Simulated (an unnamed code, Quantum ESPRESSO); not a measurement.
# Al(111), 5 layers, one monolayer of Si on hcp sites: vacuum level and surface dipole, part 3 of 6

How much energy does it take to lift an electron out of Al(111), 5 layers, one monolayer of Si on hcp sites, and how far do the settings matter?

Quantum ESPRESSO 7.5; plane-wave DFT, PBE, GBRV ultrasoft pseudopotentials; geometry and cross-check by the unnamed code with PAW datasets.

So far. Step 4 (Electrostatic potential): The vacuum is flat to 0.1 meV/Å, so its level is well defined. Inside the slab the curve depends on the local part of the pseudopotentials; only the vacuum level has a meaning of its own. Step 5 (Macroscopic average): Where the running mean is not flat inside, average.x's window, rounded to the grid, doesn't match the spacings there.

## (6) Valence density

The density shows how far the electrons spill into the vacuum.

File rho.in:

```
&inputpp
  prefix = 'scf'
  outdir = './out'
  filplot = 'rho.dat'
  plot_num = 0
/
```

The run is started by

```console
OMP_NUM_THREADS=1 mpirun -n 2 pp.x -in rho.in > rho.out
```

Log:

```text
[banner, memory and clock lines left out]
Program POST-PROC v.7.5 starts

          URL

     ./out/scf.save/

     IMPORTANT: XC functional enforced from input :
     Exchange-correlation= PBE
                           (   1   4   3   4   0   0   0)
     Any further DFT definition will be discarded
     Please, verify this is what you really want

     negative rho (up, down):  3.328E-04 0.000E+00

     Adding external electric field

     Computed dipole along edir(3) :
        Dipole               -0.0338 Ry au,         -0.0860 Debye
        Dipole field         -0.0003 Ry au,

        Potential amp.        0.0322 Ry
        Total length         51.4364 bohr

     Calling punch_plot, plot_num =   0
     Writing data to file  rho.dat
     Message from routine chdens:
     namelist plot not found or invalid, exiting
```

Numbers from this step:

| Property | Result |
| --- | --- |
| electrons by integration | 19.00 e |

The valence density, planar mean oscillates, so the rows of the table below give means over windows of 2.33 Å about each position, cut where the curve ends. Its maxima inside the range that stand out by 2 % of the span (Å: e/Å³): 8.3: 0.201, 9.9: 0.184, 10.6: 0.196, 11.3: 0.184, 13.0: 0.198, 13.7: 0.185, 14.6: 0.185, 15.3: 0.198, 16.9: 0.185, 17.6: 0.194, 19.3: 0.263, 19.8: 0.295. Its minima: 8.6: 0.173, 10.3: 0.173, 11.0: 0.173, 12.6: 0.172, 13.3: 0.175, 14.1: 0.179, 14.9: 0.176, 15.6: 0.172, 17.3: 0.173, 18.0: 0.173, 19.5: 0.255.

Mean over planes. Table of valence density, planar mean by z; means over each step:

```csv
z (Å),"valence density, planar mean (e/Å³)"
1.17,0
3.50,3.1e-5
5.83,0.0113
8.16,0.158
10.48,0.181
12.82,0.181
15.14,0.181
17.48,0.184
19.80,0.234
22.13,0.0166
24.46,2.8e-5
```

Valence density in the ca plane at fractional y = 0.667, with atoms of Al and Si within 0.2 Å of it. It is the smooth field of the valence electrons, not physical close to the nuclei.

Ten steps, logarithmic in the rise over the least value, from '0' (0.0 e/Å³) to '9' (1.0 e/Å³), each cell a mean:
```
66655666666665666666666777776421000000000000
66555566666656466666667767676531000000000000
66555566666579466666667769877531000000000000
66555666666645566666667776676531000000000000
66666666666666666666666777776421000000000000
66666666666666666666666667765321000000000000
66666666666666666666666666664321000000000000
66666666666666666666666677765321000000000000
```
Columns run along c (16.0 Å, from fractional 0.38 to 0.94 of the cell), rows up along a (2.9 Å). Atoms in or near the plane, at fractional coordinates: Al at (0.54, 0.67), Si at (0.70, 0.67).

The density integrates to 19.000 electrons, as the 19 of the input ask.

## (7) Projections on atomic orbitals

Projections on atomic orbitals tell which layers and orbitals hold the states near the zero of energy.

File pdos.in:

```
&projwfc
  prefix = 'scf'
  outdir = './out'
  filpdos = 'pdos'
  Emin = -6.132
  Emax = 5.868
  DeltaE = 0.1
  ngauss = 0
  degauss = 0.01
/
```

The run is started by

```console
OMP_NUM_THREADS=1 mpirun -n 2 projwfc.x -in pdos.in > pdos.out
```

Log:

```text
[banner, memory and clock lines left out]
Program PROJWFC v.7.5 starts

          URL

     ./out/scf.save/

     IMPORTANT: XC functional enforced from input :
     Exchange-correlation= PBE
                           (   1   4   3   4   0   0   0)
     Any further DFT definition will be discarded
     Please, verify this is what you really want

     negative rho (up, down):  3.328E-04 0.000E+00

     Adding external electric field

     Computed dipole along edir(3) :
        Dipole               -0.0338 Ry au,         -0.0860 Debye
        Dipole field         -0.0003 Ry au,

        Potential amp.        0.0322 Ry
        Total length         51.4364 bohr

     Gaussian broadening (read from input): ngauss,degauss=   0    0.010000

     Calling projwave ....

  Problem Sizes
  natomwfc =           24
  nbnd     =           14
  nkstot   =           74
  npwx     =         2990
  nkb      =           63

     Atomic states used for projection
     (read from pseudopotential files):

     state #   1: atom   1 (Al ), wfc  1 (l=0 m= 1)
     state #   2: atom   1 (Al ), wfc  2 (l=1 m= 1)
     state #   3: atom   1 (Al ), wfc  2 (l=1 m= 2)
     state #   4: atom   1 (Al ), wfc  2 (l=1 m= 3)
     state #   5: atom   2 (Al ), wfc  1 (l=0 m= 1)
     state #   6: atom   2 (Al ), wfc  2 (l=1 m= 1)
     state #   7: atom   2 (Al ), wfc  2 (l=1 m= 2)
     state #   8: atom   2 (Al ), wfc  2 (l=1 m= 3)
     state #   9: atom   3 (Al ), wfc  1 (l=0 m= 1)
     state #  10: atom   3 (Al ), wfc  2 (l=1 m= 1)
     state #  11: atom   3 (Al ), wfc  2 (l=1 m= 2)
     state #  12: atom   3 (Al ), wfc  2 (l=1 m= 3)
     state #  13: atom   4 (Al ), wfc  1 (l=0 m= 1)
     state #  14: atom   4 (Al ), wfc  2 (l=1 m= 1)
     state #  15: atom   4 (Al ), wfc  2 (l=1 m= 2)
     state #  16: atom   4 (Al ), wfc  2 (l=1 m= 3)
     state #  17: atom   5 (Al ), wfc  1 (l=0 m= 1)
     state #  18: atom   5 (Al ), wfc  2 (l=1 m= 1)
     state #  19: atom   5 (Al ), wfc  2 (l=1 m= 2)
     state #  20: atom   5 (Al ), wfc  2 (l=1 m= 3)
     state #  21: atom   6 (Si ), wfc  1 (l=0 m= 1)
     state #  22: atom   6 (Si ), wfc  2 (l=1 m= 1)
     state #  23: atom   6 (Si ), wfc  2 (l=1 m= 2)
     state #  24: atom   6 (Si ), wfc  2 (l=1 m= 3)

[... projections of each state ...]
Lowdin Charges:

     Atom #   1: total charge =   2.9511, s =  1.0373,
     Atom #   1: total charge =   2.9511, p =  1.9138, pz=  0.5706, px=  0.6716, py=  0.6716,
     Atom #   2: total charge =   2.9472, s =  0.9299,
     Atom #   2: total charge =   2.9472, p =  2.0173, pz=  0.6749, px=  0.6712, py=  0.6712,
     Atom #   3: total charge =   2.9644, s =  0.9381,
     Atom #   3: total charge =   2.9644, p =  2.0263, pz=  0.6750, px=  0.6757, py=  0.6757,
     Atom #   4: total charge =   2.9479, s =  0.9502,
     Atom #   4: total charge =   2.9479, p =  1.9977, pz=  0.6551, px=  0.6713, py=  0.6713,
     Atom #   5: total charge =   2.9347, s =  0.9324,
     Atom #   5: total charge =   2.9347, p =  2.0023, pz=  0.6767, px=  0.6628, py=  0.6628,
     Atom #   6: total charge =   3.9447, s =  1.5556,
     Atom #   6: total charge =   3.9447, p =  2.3891, pz=  0.8591, px=  0.7650, py=  0.7650,
     Spilling Parameter:   0.0163
```

This step gave:

| Quantity | Value |
| --- | --- |
| spilling of the projection | 0.0163 |

Projected DOS an atom over height of the atomic layer and energy from the Fermi level. Columns are the atomic layers from the bottom up.

Ten even steps from '0' (0.153 states/eV) to '9' (0.678 states/eV), each cell a mean:
```
535323
452448
542559
533336
543435
657535
322238
645457
220214
444336
667533
200126
443548
433321
123225
210212
433311
011125
121100
211224
011124
011100
```
Columns: height of the atomic layer (Å) from 8.3 to 19.8; rows upwards: energy from the Fermi level (eV) from -8.00 to 1.50.

The atomic orbitals miss 1.6 % of the occupied states; for empty states the projections can miss much more.

## (8) Self-consistent run: open boundaries by the effective screening medium

The effective screening medium with bc1 puts vacuum on both sides and removes the images along the normal. The slab must sit about z = 0, symmetry is kept, and the .esm1 file holds the planar potential.

File esm.in:

```
&control
  prefix = 'esm'
  outdir = './out'
  pseudo_dir = './pseudo'
  calculation = 'scf'
  tprnfor = .true.
/
&system
  ibrav = 0
  nat = 6
  ntyp = 2
  ecutwfc = 40
  ecutrho = 200
  occupations = 'smearing'
  smearing = 'mv'
  degauss = 0.02
  assume_isolated = 'esm'
  esm_bc = 'bc1'
/
&electrons
  conv_thr = 1e-07
  mixing_beta = 0.4
  electron_maxstep = 120
  mixing_mode = 'local-TF'
/
ATOMIC_SPECIES
  Al  26.9815  al_pbe_v1.uspp.F.UPF
  Si  28.0850  si_pbe_v1.uspp.F.UPF
CELL_PARAMETERS angstrom
  2.86378246382125 0.00000000000000 0.00000000000000
  1.43189123191063 2.48010836458159 0.00000000000000
  0.00000000000000 0.00000000000000 28.35307436090000
ATOMIC_POSITIONS crystal
  Al  0.666666666667 0.666666666667 -0.203285520403
  Al  -0.000000000000 -0.000000000000 -0.120815853803
  Al  0.333333333333 0.333333333333 -0.038346187103
  Al  0.666666666667 0.666666666667 0.043294648975
  Al  -0.000000000000 -0.000000000000 0.125910223599
  Si  0.666666666667 0.666666666667 0.203285520403
K_POINTS automatic
  12 12 1 0 0 0
```

The run is started by

```console
OMP_NUM_THREADS=1 mpirun -n 2 pw.x -nk 2 -in esm.in > esm.out
```

Log:

```text
[banner, memory and clock lines left out]
Program PWSCF v.7.5 starts
[citation notice left out]

[...]
Message from routine setup:
[...]
bravais-lattice index     =            0
     lattice parameter (alat)  =       5.4118  a.u.
     unit-cell volume          =    1358.9624 (a.u.)^3
     number of atoms/cell      =            6
     number of atomic types    =            2
     number of electrons       =        19.00
     number of Kohn-Sham states=           14
     kinetic-energy cutoff     =      40.0000  Ry
     charge density cutoff     =     200.0000  Ry
     scf convergence threshold =      1.0E-07
     mixing beta               =       0.4000
     number of iterations used =            8  local-TF  mixing
     Exchange-correlation= SLA  PW   PBE  PBE
                           (   1   4   3   4   0   0   0)

     Effective Screening Medium Method
     Boundary Conditions: Vacuum-Slab-Vacuum
     total charge in unit cell        =   0.0000
     grid points for fit at edges     =        4

[...]
PseudoPot. # 1 for Al read from file:
     ./pseudo/al_pbe_v1.uspp.F.UPF
     Pseudo is Ultrasoft + core correction, Zval =  3.0
     Generated by new atomic code, or converted to UPF format
     Using radial grid of  893 points,  3 beta functions with:
                l(1) =   0
                l(2) =   1
                l(3) =   2
     Q(r) pseudized with  8 coefficients,  rinner =    0.900   0.900   0.900
                                                       0.900   0.900

     PseudoPot. # 2 for Si read from file:
     ./pseudo/si_pbe_v1.uspp.F.UPF
     Pseudo is Ultrasoft + core correction, Zval =  4.0
     Generated by new atomic code, or converted to UPF format
     Using radial grid of  899 points,  6 beta functions with:
                l(1) =   0
                l(2) =   0
                l(3) =   1
                l(4) =   1
                l(5) =   2
                l(6) =   2
     Q(r) pseudized with  8 coefficients,  rinner =    0.900   0.900   0.900
                                                       0.900   0.900

     atomic species   valence    mass     pseudopotential
     Al                3.00    26.98150     Al( 1.00)
     Si                4.00    28.08500     Si( 1.00)

      6 Sym. Ops. (no inversion) found

[...]
number of k points=    19  Marzari-Vanderbilt smearing, width (Ry)=  0.0200
[...]
Dense  grid:    64777 G-vectors     FFT dimensions: (  25,  25, 243)

     Smooth grid:    46307 G-vectors     FFT dimensions: (  24,  24, 216)

     Initial potential from superposition of free atoms

     starting charge      18.9870, renormalised to      19.0000

     negative rho (up, down):  2.695E-04 0.000E+00
     Starting wfcs are   24 randomized atomic wfcs

     Self-consistent Calculation

     iteration #  1     ecut=    40.00 Ry     beta= 0.40
     Davidson diagonalization with overlap
     ethr =  1.00E-02,  avg # of iterations =  4.6

     negative rho (up, down):  1.824E-05 0.000E+00

     total energy              =     -42.85583683 Ry
     estimated scf accuracy    <       0.53360650 Ry

     iteration #  2     ecut=    40.00 Ry     beta= 0.40
[...]
total energy              =     -42.94185060 Ry
     estimated scf accuracy    <       0.27131297 Ry

     iteration #  3     ecut=    40.00 Ry     beta= 0.40
[...]
total energy              =     -42.99223066 Ry
     estimated scf accuracy    <       0.03738548 Ry

     iteration #  4     ecut=    40.00 Ry     beta= 0.40
[...]
c_bands:  1 eigenvalues not converged
     c_bands:  1 eigenvalues not converged
[...]
total energy              =     -43.04662770 Ry
     estimated scf accuracy    <       0.02443068 Ry

     iteration #  5     ecut=    40.00 Ry     beta= 0.40
[...]
c_bands:  1 eigenvalues not converged
[...]
negative rho (up, down):  4.903E-06 0.000E+00

[...]
total energy              =     -43.04841600 Ry
     estimated scf accuracy    <       0.03495302 Ry

     iteration #  6     ecut=    40.00 Ry     beta= 0.40
[...]
total energy              =     -43.04452907 Ry
     estimated scf accuracy    <       0.03544839 Ry

[...]
iteration # 34     ecut=    40.00 Ry     beta= 0.40
[...]
negative rho (up, down):  3.027E-04 0.000E+00

[...]
total energy              =     -43.04789066 Ry
     estimated scf accuracy    <       0.00000218 Ry

     iteration # 35     ecut=    40.00 Ry     beta= 0.40
[...]
negative rho (up, down):  3.260E-04 0.000E+00

[...]
total energy              =     -43.04788525 Ry
     estimated scf accuracy    <       0.00000059 Ry

     iteration # 36     ecut=    40.00 Ry     beta= 0.40
[...]
negative rho (up, down):  3.141E-04 0.000E+00

[...]
total energy              =     -43.04788572 Ry
     estimated scf accuracy    <       0.00000044 Ry

     iteration # 37     ecut=    40.00 Ry     beta= 0.40
[...]
negative rho (up, down):  3.304E-04 0.000E+00

[...]
End of self-consistent calculation

          k = 0.0000 0.0000 0.0000 (  5891 PWs)   bands (ev):

   -16.0588 -15.0738 -14.2958 -13.1239 -11.6692  -9.9353  -8.1932  -6.0428
    -3.8375  -1.7718  -0.6542   0.0836   0.1760   1.8041

          k = 0.0000 0.0962 0.0000 (  5911 PWs)   bands (ev):

   -15.8950 -14.9071 -14.1300 -12.9591 -11.5058  -9.7734  -8.0368  -5.8876
    -3.6855  -1.6203  -0.4910   0.2433   0.3405   1.9252

[...]
the Fermi energy is    -4.2227 ev

!    total energy              =     -43.04788214 Ry
     estimated scf accuracy    <       0.00000010 Ry
     smearing contrib. (-TS)   =       0.00013473 Ry
     internal energy E=F+TS    =     -43.04801687 Ry

     The total energy is F=E-TS. E is the sum of the following terms:
     one-electron contribution =    1615.00357724 Ry
     hartree contribution      =    -806.46088320 Ry
     xc contribution           =     -25.58128532 Ry
     ewald contribution        =    -826.00942559 Ry

     convergence has been achieved in  37 iterations

     negative rho (up, down):  3.304E-04 0.000E+00

     Forces acting on atoms (cartesian axes, Ry/au):

     atom    1 type  1   force =     0.00000000    0.00000000    0.00085351
     atom    2 type  1   force =     0.00000000    0.00000000    0.00344315
     atom    3 type  1   force =     0.00000000    0.00000000   -0.00422030
     atom    4 type  1   force =    -0.00000000   -0.00000000    0.00055765
     atom    5 type  1   force =     0.00000000    0.00000000   -0.00051283
     atom    6 type  2   force =     0.00000000    0.00000000    0.00000204

     Total force =     0.005565     Total SCF correction =     0.000571
     SCF correction compared to forces is large: reduce conv_thr to get better values

[...]
```

Read from the output:

```
free energy                                                    : -585.6963 eV
Fermi energy                                                   : -4.223 eV
vacuum line at the lower end of the cell, over the Fermi level : 3.975 eV
vacuum line at the upper end of the cell, over the Fermi level : 4.471 eV
```

The potential energy, planar mean oscillates, so the rows of the table below give means over windows of 2.33 Å about each position, cut where the curve ends. Its maxima inside the range that stand out by 2 % of the span (Å: eV): -4.5: -0.523, -2.2: -0.472, 0.1: -0.643, 2.5: -0.490, 4.7: -1.15. Its minima: -5.7: -14.1, -3.4: -14.2, -1.1: -14.2, 1.3: -14.1, 3.6: -14.3, 5.7: -15.3.

Electrostatic potential energy of an electron; zero at the Fermi level. Potential energy, planar mean against z; means over each step:

```csv
z (Å),"potential energy, planar mean (eV)"
-12.95,3.97
-10.62,3.97
-8.29,3.68
-5.96,-6.39
-3.63,-6.78
-1.30,-6.77
1.03,-6.81
3.36,-6.87
5.69,-7.13
8.02,3.99
10.35,4.47
12.68,4.47
```

The vacuum levels are read from the outermost 0.7 Å of the cell on either side.

The run needed 37 iterations to bring the estimated error under 1e-07 Ry; the largest force on any atom, held or free, is 0.11 eV/Å.

The upper level is 4.471 eV against 4.449 eV from the periodic run.

(Continued in part 4 of 6.)

[Logs are printed without paths, hosts, clocks, repeated set-up lines and the standing remarks that a program may print on its own settings, such as how far it seeks lower states.]

[Hosts, paths, dates, database ids (printed as entryN), source tags and the programs' standing remarks are cut or masked in the printed files.]

[Maps of the electrostatic potential energy from the unnamed code leave out the sawtooth potential of an applied field or a dipole correction, so their vacuum need not be flat; planar profiles and work functions include it.]
